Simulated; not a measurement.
# Calculated records

```
Simulated STM of V(100)-(3x1)-Br, top site
1.0
     9.06000    0.00000    0.00000
     0.00000    3.02000    0.00000
     0.00000    0.00000   25.82406
V Br
15 1
Direct
  0.00000 0.00000 0.32915
  0.33333 0.00000 0.32915
  0.66667 0.00000 0.32915
  0.16667 0.50000 0.38762
  0.50000 0.50000 0.38762
  0.83333 0.50000 0.38762
  0.00000 0.00000 0.44451
  0.33391 0.00000 0.44423
  0.66609 0.00000 0.44423
  0.16515 0.50000 0.50332
  0.50000 0.50000 0.50396
  0.83485 0.50000 0.50332
  0.00000 0.00000 0.56156
  0.32304 0.00000 0.55176
  0.67696 0.00000 0.55176
  0.00000 0.00000 0.65229
# method: plane-wave DFT, PBE, built-in PAW; Tersoff-Hamann images (and 1 further level or step)
# program: unnamed code
# settings of one run: cutoff 420 eV, 8×20×1 k-mesh, Fermi-Dirac occupations, smearing width 0.05 eV, surface V(100)-(3x1)-Br, top site, biases (-0.2, -0.7, -1.5, 0.2, 0.7, 1.5) V, heights (3.5) Å
# cost: 4 runs, 5.9 min in all on 4 threads of Intel Xeon 6975P-C (Granite Rapids), shared host (the runs of this entry)
# notes: This run has no spin polarisation, although V can carry a moment. The program’s warnings: xc potential rough in thin density. The in-plane cell was held at the value typed in, not relaxed. The main runs have no spin polarisation; a magnetic state could lie lower and would change these results. Spin-orbit coupling is left out.
# work function: 4.58 eV
# filled states, sample bias -0.2 V, setpoint the mean density at 3.5 Å: corrugation 1.0 Å, highest over Br
# filled states, sample bias -0.7 V, setpoint the mean density at 3.5 Å: corrugation 1.1 Å, highest over Br
# filled states, sample bias -1.5 V, setpoint the mean density at 3.5 Å: corrugation 1.1 Å, highest over Br
# empty states, sample bias +0.2 V, setpoint the mean density at 3.5 Å: corrugation 0.98 Å, highest over Br
# empty states, sample bias +0.7 V, setpoint the mean density at 3.5 Å: corrugation 0.93 Å, highest 1.5 Å off the nearest upper atom (Br)
# empty states, sample bias +1.5 V, setpoint the mean density at 3.5 Å: corrugation 0.51 Å, highest 1.6 Å off the nearest upper atom (Br)
```

[Logs are printed without paths, hosts, clocks, repeated set-up lines and the standing remarks that a program may print on its own settings, such as how far it seeks lower states.]

[Hosts, paths, dates, database ids (printed as entryN), source tags and the programs' standing remarks are cut or masked in the printed files.]
